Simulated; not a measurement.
## W2COS MXene bilayer, AB: dipole of the cell against applied field, fitted and tested on a withheld row

System: W2COS MXene bilayer, AB, 2 S, 4 W, 2 C and 2 O in the cell. Cell as run: a = 3.166, b = 3.166, c = 31.056 Å, angles 90.0, 90.0, 120.0°, 10 atoms. From the study “W2COS MXene bilayer (AB) in a perpendicular field”.

Method: plane-wave DFT, r2SCAN-D4, built-in PAW; response to a field along the normal, atoms held. The program's warnings: vacuum below Fermi and xc potential rough in thin density. There is no gap over 0.03 eV, with or without the field. The main runs have no spin polarisation; a magnetic state could lie lower and would change these results. Spin-orbit coupling is left out, which matters for the bands of elements this heavy.

The table, with one value held back:

```csv
applied field (V/Å),dipole of the cell (e·Å)
-0.3,-0.2460
-0.1,-0.1075
0,-0.0382
0.1,?
0.5,0.3089
```

**Question.** Choose a law, fit it, and give the withheld dipole of the cell (applied field = 0.1 V/Å).

**Law.** In a weak field the induced dipole is proportional to the field, so the points should lie on a straight line whose intercept is the permanent dipole. In symbols, p = c0 + c1 F, with dipole of the cell in e·Å.

**Fit.** Least squares on 4 rows: the means are 0.025 for F and -0.0207 for the value; the sums about the means are Sxx = 0.3475 and Sxy = 0.24107. So c1 = Sxy/Sxx = 0.693727 and c0 = -0.0207 − c1 × 0.025 = -0.038043.

```csv
applied field (V/Å),computed,fit,computed − fit
-0.3,-0.2460,-0.24616,0.00016
-0.1,-0.1075,-0.10742,-0.00008
0,-0.0382,-0.03804,-0.00016
0.5,0.3089,0.30882,0.00008
```

The slope, 0.694 e Å²/V, is the response of the cell; times 14.40 eV Å it is a polarisability volume α of 9.99 Å³. Over the cell's area of 8.679 Å², 4πα/A = 14.5 Å, which in a slab model is d (1 − 1/ε).

**Prediction.** At applied field = 0.1 V/Å the law predicts 0.03133 e·Å. The computed value is 0.0312 e·Å, 0.00013 below the prediction. The row lies between fitted rows, so this is an interpolation. The miss is about equal to the rms residual of the fit, 0.00013.

Measured cost of this study's runs, whether or not they are used above (r2SCAN-D4, W2CSO, 10 atoms, k-mesh 18×18×1, cutoff 500 eV), all on 4 threads of Intel Xeon Platinum 8488C (Sapphire Rapids), shared host:

| run | runs | wall time |
| --- | --- | --- |
| SCF, bands and DOS | 2 | 73 to 77 s each |
| SCF and bands | 3 | 51 to 53 s each |

[Logs are printed without paths, hosts, clocks, repeated set-up lines and the standing remarks that a program may print on its own settings, such as how far it seeks lower states.]

[Hosts, paths, dates, database ids (printed as entryN), source tags and the programs' standing remarks are cut or masked in the printed files.]

[Maps of the electrostatic potential energy from the program leave out the sawtooth potential of an applied field or a dipole correction, so their vacuum need not be flat; planar profiles and work functions include it.]
